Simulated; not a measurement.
# Se on Mo(110): change of the work function

How does Se on the hollow site change the work function of Mo(110) as the layer fills?

Program: an electronic-structure code. Level of theory: plane-wave DFT, PBE, built-in PAW. Results are calculated unless marked as measured.

**1. The starting structure**

The cell holds 4 atoms: 4 Mo. Cell: a = 2.728 Å, b = 2.728 Å, c = 24.682 Å, α = 90.0°, β = 90.0°, γ = 70.5°. Vacuum lies along c.

**2. The clean slab**

The bare slab comes first, as the zero from which every change is counted. The two lowest layers are held at bulk places and the upper ones relax. The dipole correction removes the false field that a one-sided slab makes across the periodic vacuum, so each face gets a flat vacuum level of its own.

File input.yaml:

```yaml
crystal:
  lattice:
    - [2.2273863607, -1.575, 0.0]
    - [2.2273863607, 1.575, 0.0]
    - [0.0, 0.0, 24.6821590822]
  atoms:
    - { symbol: Mo, position: [0.0, 0.0, 0.3646358477] }
    - { symbol: Mo, position: [0.5, 0.5, 0.4548786159] }
    - { symbol: Mo, position: [0.0, 0.0, 0.5451213841] }
    - { symbol: Mo, position: [0.5, 0.5, 0.6353641523] }
kpoints:
  mp_grid: { grid: [12, 12, 1] }
hamiltonian:
  xc: pbe
scf:
  occupations: { method: fermi_dirac, width: 0.1 }
  convergence: { dr2_threshold: 1.0e-08 }
efield:
  axis: 3
  dipole_correction: true
  ramp_position: 0.97
  ramp_width: 0.06
relax:
  f_tol: 0.02
  max_steps: 60
  constraints: [{ sites: [0, 1] }]
output:
  write_potential: true
  write_density: true
  volumetric_format: npy
```

Started as:

```bash
> dft run input.yaml --threads 4 --pin off --max-ram 16384MiB --backend cpu --events-out ev --progress --plain --runs-dir out
```

Numbers of over 12 decimals in the logs are rounded to 6 here.

Output:

```text
Engine: dft, aarch64-unknown-linux-gnu
Pseudopotentials: kind: paw
Pseudopotential: Mo, paw, valence charge 14, recommended cutoff 420 eV (normal), Mo.paw
Functional definition: PBE
  parameter kappa = 0.804
  parameter beta = 0.066725
  exchange = pbe_x(kappa = kappa, mu = beta*pi^2/3)
  correlation = pbe_c(beta = beta)
Crystal: 4 atoms, lattice volume = 173.177 Å³
Basis set: ecut = 420 eV, 3445 PW (Γ), exchange–correlation on 40×40×360 points (8 copies of the dense FFT grid, shifted against one another)
Bands: 34, of which v1, the nominal top of the filled ones, is band 28 counted from 1 (27 counted from 0)
Symmetry: 4 space group operations
k-points: 43 of 144
Non-local potential: Mo, projectors of the file, l = 0: 3, l = 1: 2, l = 2: 2, l = 3: 1
PAW form: soft (Blöchl's): semilocal exchange-correlation on the pseudo side does not see the compensation charge
PAW one-centre angular grid: Mo, 590 points (default); XC on 64 Gauss nodes
Initial density: superposition of atomic densities (neutral atoms: chi_scale 0, normalization atom), corrected by the library's trained network
Initial wavefunctions: pseudopotential atomic-orbital guess
Functional: x = pbe(κ = 0.804, μ = 0.219515), c = pbe(β = 0.066725)
SCF iter   1: F=—  HF=-19821.647128 eV  |F-HF|=—  |Δ(HF+E_count)|=         —  Δρ=3.78e-3  dr2=1.40e-1  ethr=1.77e-3  p=-0.000 e·Å  D=-4.77e-14 V/Å  ΔV_dip=0.00 eV  dr2_dipole=1.17e-6  V_vac-E_F(+/−)=4.86/4.86 eV  ⟨swp⟩=8.9  Hψ=15645  notcnv=0  defer=5
efield: sawtooth ramp at fractional position 0.9700 (set: `efield.ramp_position`, or a place that a band, a saddle search or an elastic batch's reference lends), width 0.0600; the density the first Hamiltonian is built on has a dipole p = -0.000 e·Å; the dipole correction subtracts the counter field D = -4.77e-14 V/Å, which shifts the + side's vacuum level by +0.00 eV against the − side's; the planar-averaged density in the ramp window peaks in size at 1.4e-5 e/Å³
automatic band count: the SCF goes on with 40 bands, as 34 were too few: the levels above may hold too much charge
preconditioner: auto → LDOS  [metal: Δε(μ)=0.026 eV  Ē_g=5.170 eV  σ=0.100 eV  W_gap=0.07  n_scr=16 (ndim 8)  ℏωp=13.8 eV  f_vac=0.563  D(μ)=3.57/eV (n_scr^D=14)  β→1.0]
SCF iter   2: F=—  HF=-19821.643445 eV  |F-HF|=—  |Δ(HF+E_count)|=   3.68e-3  Δρ=1.93e-3  dr2=1.96e-2  ethr=2.50e-4  p=0.000 e·Å  D=4.94e-6 V/Å  ΔV_dip=-0.00 eV  dr2_dipole=1.04e-6  V_vac-E_F(+/−)=4.70/4.70 eV  ⟨swp⟩=2.1  Hψ=2763  notcnv=0  defer=21
SCF iter   3: F=—  HF=-19821.641432 eV  |F-HF|=—  |Δ(HF+E_count)|=   2.01e-3  Δρ=5.02e-4  dr2=1.45e-3  ethr=3.50e-5  p=0.000 e·Å  D=3.71e-6 V/Å  ΔV_dip=-0.00 eV  dr2_dipole=1.26e-7  V_vac-E_F(+/−)=4.72/4.72 eV  ⟨swp⟩=2.2  Hψ=2388  notcnv=0  defer=21
SCF iter   4: F=—  HF=-19821.641192 eV  |F-HF|=—  |Δ(HF+E_count)|=   2.41e-4  Δρ=1.36e-4  dr2=7.48e-5  ethr=2.60e-6  p=0.000 e·Å  D=1.73e-6 V/Å  ΔV_dip=-0.00 eV  dr2_dipole=3.26e-8  V_vac-E_F(+/−)=4.71/4.71 eV  ⟨swp⟩=3.0  Hψ=2598  notcnv=0  defer=21
SCF iter   5: F=—  HF=-19821.641212 eV  |F-HF|=—  |Δ(HF+E_count)|=   2.06e-5  Δρ=3.96e-5  dr2=6.14e-6  ethr=1.34e-7  p=0.000 e·Å  D=1.84e-7 V/Å  ΔV_dip=-0.00 eV  dr2_dipole=7.59e-10  V_vac-E_F(+/−)=4.70/4.70 eV  ⟨swp⟩=2.6  Hψ=2473  notcnv=0  defer=21
SCF iter   6: F=—  HF=-19821.641292 eV  |F-HF|=—  |Δ(HF+E_count)|=   7.97e-5  Δρ=1.55e-5  dr2=8.69e-7  ethr=1.10e-8  p=-0.000 e·Å  D=-9.75e-8 V/Å  ΔV_dip=0.00 eV  dr2_dipole=2.59e-12  V_vac-E_F(+/−)=4.70/4.70 eV  ⟨swp⟩=2.1  Hψ=2413  notcnv=0  defer=21
SCF iter   7: F=—  HF=-19821.641293 eV  |F-HF|=—  |Δ(HF+E_count)|=   4.78e-7  Δρ=4.02e-6  dr2=7.38e-8  ethr=1.55e-9  p=-0.000 e·Å  D=-1.25e-7 V/Å  ΔV_dip=0.00 eV  dr2_dipole=3.69e-11  V_vac-E_F(+/−)=4.69/4.69 eV  ⟨swp⟩=2.1  Hψ=2303  notcnv=0  defer=21
SCF iter   8: F=-19821.641293 eV  HF=-19821.641293 eV  |F-HF|=4.27e-9  |Δ(HF+E_count)|=   8.39e-8  Δρ=1.47e-6  dr2=6.62e-9  ethr=1.79e-11  p=-0.000 e·Å  D=-2.43e-8 V/Å  ΔV_dip=0.00 eV  dr2_dipole=1.83e-12  V_vac-E_F(+/−)=4.69/4.69 eV  ⟨swp⟩=10.7  Hψ=11440  notcnv=0
SCF 1 converged in 8 iterations: F = -19821.641293 eV  dr2 = 6.62e-9
  greatest PAW one-centre occupation: 0.998 electrons in one spin orbital (limit 2), on the Mo atom at site 0 (counted from 0), in its partial waves of l = 0
relax step   1: F+E_penalty+E_count = -19821.64129266 eV  Δ(F+E_penalty+E_count) = +0.000e0 eV  max|allowed force component| = 6.071e-1 eV/Å  Δτ_max = 0.0000 Å  (8 SCF iters, accepted)
Bands: 40, of which v1, the nominal top of the filled ones, is band 28 counted from 1 (27 counted from 0)
Initial density: handed on by an earlier stage of this run
Initial wavefunctions: those handed on with the density
iter 1 solved again at ethr=6.81e-4 eV; its pass at ethr=3.10e-3 eV (dr2=3.81e-1 eV) is discarded
SCF iter   1: F=—  HF=-19821.655302 eV  |F-HF|=—  |Δ(HF+E_count)|=         —  Δρ=9.01e-3  dr2=3.79e-1  ethr=6.81e-4  p=0.000 e·Å  D=7.11e-7 V/Å  ΔV_dip=-0.00 eV  dr2_dipole=2.16e-3  V_vac-E_F(+/−)=4.71/4.71 eV  ⟨swp⟩=1.6  Hψ=6582  notcnv=0  defer=26
efield: sawtooth ramp at fractional position 0.9700 (set: `efield.ramp_position`, or a place that a band, a saddle search or an elastic batch's reference lends), width 0.0600; the density the first Hamiltonian is built on has a dipole p = 0.000 e·Å; the dipole correction subtracts the counter field D = 7.11e-7 V/Å, which shifts the + side's vacuum level by -0.00 eV against the − side's; the planar-averaged density in the ramp window peaks in size at 3.6e-6 e/Å³
preconditioner: auto → LDOS  [metal: Δε(μ)=0.032 eV  Ē_g=5.280 eV  σ=0.100 eV  W_gap=0.08  n_scr=16 (ndim 8)  ℏωp=13.8 eV  f_vac=0.569  D(μ)=3.64/eV (n_scr^D=14)  β→1.0]
SCF iter   2: F=—  HF=-19821.637650 eV  |F-HF|=—  |Δ(HF+E_count)|=   1.77e-2  Δρ=4.01e-3  dr2=1.08e-1  ethr=6.78e-4  p=0.007 e·Å  D=7.44e-3 V/Å  ΔV_dip=-0.18 eV  dr2_dipole=1.22e-3  V_vac-E_F(+/−)=4.51/4.69 eV  ⟨swp⟩=2.3  Hψ=2710  notcnv=0  defer=26
SCF iter   3: F=—  HF=-19821.629266 eV  |F-HF|=—  |Δ(HF+E_count)|=   8.38e-3  Δρ=1.79e-3  dr2=1.82e-2  ethr=1.92e-4  p=0.006 e·Å  D=6.37e-3 V/Å  ΔV_dip=-0.16 eV  dr2_dipole=2.87e-4  V_vac-E_F(+/−)=4.55/4.71 eV  ⟨swp⟩=2.4  Hψ=3010  notcnv=0  defer=26
SCF iter   4: F=—  HF=-19821.625514 eV  |F-HF|=—  |Δ(HF+E_count)|=   3.75e-3  Δρ=4.20e-4  dr2=7.00e-4  ethr=3.26e-5  p=0.007 e·Å  D=7.29e-3 V/Å  ΔV_dip=-0.18 eV  dr2_dipole=1.75e-5  V_vac-E_F(+/−)=4.52/4.70 eV  ⟨swp⟩=3.0  Hψ=2790  notcnv=0  defer=26
[...]
SCF iter   2: F=—  HF=-19821.665870 eV  |F-HF|=—  |Δ(HF+E_count)|=   3.93e-3  Δρ=2.32e-3  dr2=4.41e-2  ethr=1.98e-4  p=0.006 e·Å  D=6.20e-3 V/Å  ΔV_dip=-0.15 eV  dr2_dipole=3.08e-3  V_vac-E_F(+/−)=4.55/4.71 eV  ⟨swp⟩=2.0  Hψ=2812  notcnv=0  defer=26
SCF iter   3: F=—  HF=-19821.662933 eV  |F-HF|=—  |Δ(HF+E_count)|=   2.94e-3  Δρ=8.29e-4  dr2=4.40e-3  ethr=7.87e-5  p=0.006 e·Å  D=6.03e-3 V/Å  ΔV_dip=-0.15 eV  dr2_dipole=6.38e-4  V_vac-E_F(+/−)=4.55/4.70 eV  ⟨swp⟩=2.0  Hψ=2291  notcnv=0  defer=26
SCF iter   4: F=—  HF=-19821.662283 eV  |F-HF|=—  |Δ(HF+E_count)|=   6.51e-4  Δρ=2.74e-4  dr2=4.17e-4  ethr=7.86e-6  p=0.005 e·Å  D=5.31e-3 V/Å  ΔV_dip=-0.13 eV  dr2_dipole=6.02e-5  V_vac-E_F(+/−)=4.57/4.70 eV  ⟨swp⟩=3.5  Hψ=3106  notcnv=0  defer=26
SCF iter   5: F=—  HF=-19821.662246 eV  |F-HF|=—  |Δ(HF+E_count)|=   3.68e-5  Δρ=7.82e-5  dr2=1.95e-5  ethr=7.45e-7  p=0.005 e·Å  D=5.03e-3 V/Å  ΔV_dip=-0.12 eV  dr2_dipole=1.51e-6  V_vac-E_F(+/−)=4.57/4.70 eV  ⟨swp⟩=2.5  Hψ=2546  notcnv=0  defer=26
SCF iter   6: F=—  HF=-19821.662253 eV  |F-HF|=—  |Δ(HF+E_count)|=   7.25e-6  Δρ=2.97e-5  dr2=1.84e-6  ethr=3.47e-8  p=0.005 e·Å  D=4.92e-3 V/Å  ΔV_dip=-0.12 eV  dr2_dipole=6.05e-9  V_vac-E_F(+/−)=4.57/4.70 eV  ⟨swp⟩=2.1  Hψ=2333  notcnv=0  defer=26
SCF iter   7: F=—  HF=-19821.662328 eV  |F-HF|=—  |Δ(HF+E_count)|=   7.45e-5  Δρ=1.27e-5  dr2=5.17e-7  ethr=3.28e-9  p=0.005 e·Å  D=4.84e-3 V/Å  ΔV_dip=-0.12 eV  dr2_dipole=2.83e-8  V_vac-E_F(+/−)=4.58/4.70 eV  ⟨swp⟩=2.1  Hψ=2436  notcnv=0  defer=26
SCF iter   8: F=—  HF=-19821.662328 eV  |F-HF|=—  |Δ(HF+E_count)|=   8.29e-8  Δρ=2.78e-6  dr2=3.22e-8  ethr=9.24e-10  p=0.005 e·Å  D=4.83e-3 V/Å  ΔV_dip=-0.12 eV  dr2_dipole=1.60e-9  V_vac-E_F(+/−)=4.58/4.70 eV  ⟨swp⟩=2.8  Hψ=3061  notcnv=0  defer=26
SCF iter   9: F=-19821.662328 eV  HF=-19821.662328 eV  |F-HF|=6.62e-9  |Δ(HF+E_count)|=   1.90e-8  Δρ=8.02e-7  dr2=1.26e-9  ethr=1.79e-11  p=0.005 e·Å  D=4.82e-3 V/Å  ΔV_dip=-0.12 eV  dr2_dipole=8.06e-15  V_vac-E_F(+/−)=4.58/4.70 eV  ⟨swp⟩=10.1  Hψ=11130  notcnv=0
SCF 3 converged in 9 iterations: F = -19821.662328 eV  dr2 = 1.26e-9
relax step   3: F+E_penalty+E_count = -19821.66232783 eV  Δ(F+E_penalty+E_count) = -2.104e-2 eV  max|allowed force component| = 1.718e-1 eV/Å  Δτ_max = 0.0695 Å  (9 SCF iters, accepted)
SCF iter   1: F=—  HF=-19821.663916 eV  |F-HF|=—  |Δ(HF+E_count)|=         —  Δρ=8.39e-4  dr2=3.50e-3  ethr=6.23e-5  p=0.005 e·Å  D=4.82e-3 V/Å  ΔV_dip=-0.12 eV  dr2_dipole=1.17e-4  V_vac-E_F(+/−)=4.57/4.69 eV  ⟨swp⟩=2.4  Hψ=3395  notcnv=0  defer=26
efield: sawtooth ramp at fractional position 0.9700 (set: `efield.ramp_position`, or a place that a band, a saddle search or an elastic batch's reference lends), width 0.0600; the density the first Hamiltonian is built on has a dipole p = 0.005 e·Å; the dipole correction subtracts the counter field D = 4.82e-3 V/Å, which shifts the + side's vacuum level by -0.12 eV against the − side's; the planar-averaged density in the ramp window peaks in size at 4.2e-6 e/Å³
preconditioner: auto → LDOS  [metal: Δε(μ)=0.010 eV  Ē_g=5.198 eV  σ=0.100 eV  W_gap=0.02  n_scr=16 (ndim 8)  ℏωp=13.8 eV  f_vac=0.567  D(μ)=3.47/eV (n_scr^D=14)  β→1.0]
SCF iter   2: F=—  HF=-19821.663778 eV  |F-HF|=—  |Δ(HF+E_count)|=   1.38e-4  Δρ=4.26e-4  dr2=1.37e-3  ethr=6.24e-6  p=0.004 e·Å  D=4.06e-3 V/Å  ΔV_dip=-0.10 eV  dr2_dipole=2.10e-5  V_vac-E_F(+/−)=4.60/4.70 eV  ⟨swp⟩=2.0  Hψ=2569  notcnv=0  defer=26
SCF iter   3: F=—  HF=-19821.663680 eV  |F-HF|=—  |Δ(HF+E_count)|=   9.75e-5  Δρ=1.70e-4  dr2=1.67e-4  ethr=2.44e-6  p=0.004 e·Å  D=4.18e-3 V/Å  ΔV_dip=-0.10 eV  dr2_dipole=3.14e-6  V_vac-E_F(+/−)=4.59/4.69 eV  ⟨swp⟩=2.0  Hψ=2242  notcnv=0  defer=26
SCF iter   4: F=—  HF=-19821.663648 eV  |F-HF|=—  |Δ(HF+E_count)|=   3.23e-5  Δρ=4.02e-5  dr2=5.53e-6  ethr=2.98e-7  p=0.004 e·Å  D=4.07e-3 V/Å  ΔV_dip=-0.10 eV  dr2_dipole=5.62e-7  V_vac-E_F(+/−)=4.60/4.70 eV  ⟨swp⟩=3.4  Hψ=3040  notcnv=0  defer=26
SCF iter   5: F=—  HF=-19821.663725 eV  |F-HF|=—  |Δ(HF+E_count)|=   7.67e-5  Δρ=1.23e-5  dr2=5.71e-7  ethr=9.88e-9  p=0.004 e·Å  D=3.99e-3 V/Å  ΔV_dip=-0.10 eV  dr2_dipole=4.19e-8  V_vac-E_F(+/−)=4.60/4.70 eV  ⟨swp⟩=2.7  Hψ=2627  notcnv=0  defer=26
SCF iter   6: F=—  HF=-19821.663725 eV  |F-HF|=—  |Δ(HF+E_count)|=   2.10e-7  Δρ=3.79e-6  dr2=5.79e-8  ethr=1.02e-9  p=0.004 e·Å  D=3.95e-3 V/Å  ΔV_dip=-0.10 eV  dr2_dipole=2.24e-9  V_vac-E_F(+/−)=4.60/4.70 eV  ⟨swp⟩=2.3  Hψ=2351  notcnv=0  defer=26
SCF iter   7: F=-19821.663725 eV  HF=-19821.663725 eV  |F-HF|=3.88e-9  |Δ(HF+E_count)|=   3.93e-8  Δρ=1.56e-6  dr2=8.52e-9  ethr=1.79e-11  p=0.004 e·Å  D=3.94e-3 V/Å  ΔV_dip=-0.10 eV  dr2_dipole=2.54e-10  V_vac-E_F(+/−)=4.60/4.70 eV  ⟨swp⟩=10.8  Hψ=11535  notcnv=0
SCF 4 converged in 7 iterations: F = -19821.663725 eV  dr2 = 8.52e-9
relax step   4: F+E_penalty+E_count = -19821.66372504 eV  Δ(F+E_penalty+E_count) = -1.397e-3 eV  max|allowed force component| = 6.160e-3 eV/Å  Δτ_max = 0.0105 Å  (7 SCF iters, accepted)
NSCF: frozen V_eff on 43 k-points
the band table was solved once a step of the walk had ended and its energy, with any forces and stress, was formed, with the checks that follow a solve (8320 applications of the Hamiltonian). They found nothing against the state; the energy, forces and stress were not computed again (output.eigenvalues in the input reference)
SCF converged after 7 iterations
Free energy (F): -19821.663725 eV
Harris-Foulkes:  -19821.663725 eV  (|F-HF|=3.88e-9)
Internal energy: -19821.546906 eV  (E = F + TS)
E sigma→0 (E₀):  -19821.605316 eV
Entropy (-TS):   -0.116819 eV (-29.205 meV/atom)
Fermi energy:    4.749028 eV
Dipole field:    D = 0.003959 V/Å  (p = 0.003789 e·Å, saw-weighted, corrected)
Work function:   Φ+ = 4.5981 eV   Φ− = 4.6959 eV
Levels:          The Fermi level and band energies are counted from a zero that moves with the ramp; work functions are not
--- Per-component energies (eV) ---
  E_band       = -1128.803101
  E_kinetic    = 1758.636077
  E_local      = -73076.344926  (includes V_loc(G=0)·N_el)
  E_nonlocal   = 573.008626
  E_hartree    = 35551.714988
  E_xc         = -730.509318
  E_vxc        = -911.323818  (∫ρ·V_xc dr)
  E_paw        = -12805.328642  (= ΣΔE_a)
  E_vpaw       = -576.218629  (= ΣTr[D̂ρ^β])
  E_aug_tail   = 0.000170  (compensation charges beyond the density's cutoff)
  E_efield     = 0.000007  (sawtooth field / dipole correction)
  E_vefield    = 0.002053  (∫n·V_field dr)
  E_ewald      = 28907.276112
  E_smearing   = -0.116819  (= −TS)
  E_closure    = -0.000000  (closes the sum)
  Σ components = -19821.663725   (vs F -19821.663725, Δ=0.00e0)
--- Forces (eV/Å), atoms counted from 1 ---
  atom   1  Mo     0.00000000     0.00000000     0.48968382
  atom   2  Mo     0.00000000    -0.00000000    -0.48732685
  atom   3  Mo     0.00000000    -0.00000000    -0.00615989
  atom   4  Mo     0.00000000     0.00000000     0.00374740
  max |Σ_I F_I| component: 5.55e-5 eV/Å
--- Band table (eV; the first three rows and the last of 43) ---
  k-point 0: bands = [... 24 lower, 3.2679, 3.3587, 3.5222, 3.7666, 4.8655, 5.1015, 5.8499, 5.9160, ... 8 higher]
  k-point 1: bands = [... 24 lower, 3.1262, 3.2374, 3.5562, 3.9741, 4.5550, 5.1890, 5.4643, 5.7715, ... 8 higher]
  k-point 2: bands = [... 24 lower, 2.9540, 3.0742, 3.7021, 3.9784, 4.4501, 4.6794, 5.6510, 5.7078, ... 8 higher]
  k-point 42: bands = [... 24 lower, 3.2412, 5.2680, 5.2859, 5.5507, 5.7353, 6.1980, 7.4154, 7.7054, ... 8 higher]
--- Relaxed structure (4 steps of the walk, 3 accepted, 0 SCFs on fresh bases) ---
  F+E_penalty+E_count = -19821.66372504 eV   max|allowed force component| = 6.160e-3 eV/Å
  atoms:
    - { symbol: Mo, position: [0.0, 0.0, 0.364636] }
    - { symbol: Mo, position: [0.500000, 0.500000, 0.454879] }
    - { symbol: Mo, position: [-3.9180990042764115e-19, 3.9180990042764115e-19, 0.546022] }
    - { symbol: Mo, position: [0.500000, 0.500000, 0.632974] }
```

The job ended after 25 s (4 threads of Arm Neoverse V1, shared host; peak memory 0.58 GiB).

Step by step:

```
step  energy less that of the first step (eV)  largest force component (eV/Å)
   1                                   0.0000                          0.6071
   2                                   0.0156                          0.8030
   3                                  -0.0210                          0.1718
   4                                  -0.0224                          0.0062
```

Relaxation step 2 was tried and not accepted.

Forces are held to the 4 operations that the run works with; a distortion that breaks them can't arise in this run.

The atoms that moved most (Å):

```
atom     dx     dy      dz  length
 Mo4  0.000  0.000  -0.059   0.059
 Mo3  0.000  0.000   0.022   0.022
```

Final coordinates:

```xyz
4
Lattice="2.2274 -1.5750 0.0000 2.2274 1.5750 0.0000 0.0000 0.0000 24.6822" Properties=species:S:1:pos:R:3
Mo    0.0000    0.0000    9.0000
Mo    2.2274    0.0000   11.2274
Mo    0.0000    0.0000   13.4770
Mo    2.2274    0.0000   15.6232
```

Numbers from this step:

- energy at zero smearing: -19821.6053 eV
- work function, upper face: 4.598 eV
- work function, lower face: 4.696 eV
- dipole along the normal: 0.003789 e·Å
- step between the vacuum levels: -0.09771 eV

Running mean over 2.227 Å of the planar mean; the ramp of the sawtooth is left out. Electron's electrostatic potential energy less the Fermi level against z:

```
z (Å)  electron's electrostatic potential energy less the Fermi level (eV)
  3.5                                                                 4.70
  4.0                                                                 4.69
  4.5                                                                 4.69
  5.0                                                                 4.68
  5.5                                                                 4.65
  6.0                                                                 4.55
  6.5                                                                 4.23
  7.0                                                                 3.21
  7.5                                                               -0.134
  8.0                                                                -5.98
  8.5                                                                -10.8
  9.0                                                                -12.4
  9.5                                                                -12.6
 10.0                                                                -12.7
 10.5                                                                -12.8
 11.0                                                                -12.9
 11.5                                                                -12.9
 12.0                                                                -12.7
 12.5                                                                -12.7
 13.0                                                                -12.8
 13.5                                                                -13.0
 14.0                                                                -13.4
 14.5                                                                -13.7
 15.0                                                                -13.3
 15.5                                                                -12.7
 16.0                                                                -11.5
 16.5                                                                -7.48
 17.0                                                                -1.49
 17.5                                                                 2.59
 18.0                                                                 3.99
 18.5                                                                 4.41
 19.0                                                                 4.54
 19.5                                                                 4.58
 20.0                                                                 4.59
 20.5                                                                 4.60
 21.0                                                                 4.60
 21.5                                                                 4.60
```

The relaxation took 4 steps and lowered the energy by 0.022 eV; the largest force on the free atoms ends at 0.0062 eV/Å.

The work function of the upper face is 4.60 eV.

[end of part 1 of 4]

[Logs are printed without paths, hosts, clocks, repeated set-up lines and the standing remarks that a program may print on its own settings, such as how far it seeks lower states.]

[Hosts, paths, dates, database ids (printed as entryN), source tags and the programs' standing remarks are cut or masked in the printed files.]

[Maps of the electrostatic potential energy from the program leave out the sawtooth potential of an applied field or a dipole correction, so their vacuum need not be flat; planar profiles and work functions include it.]
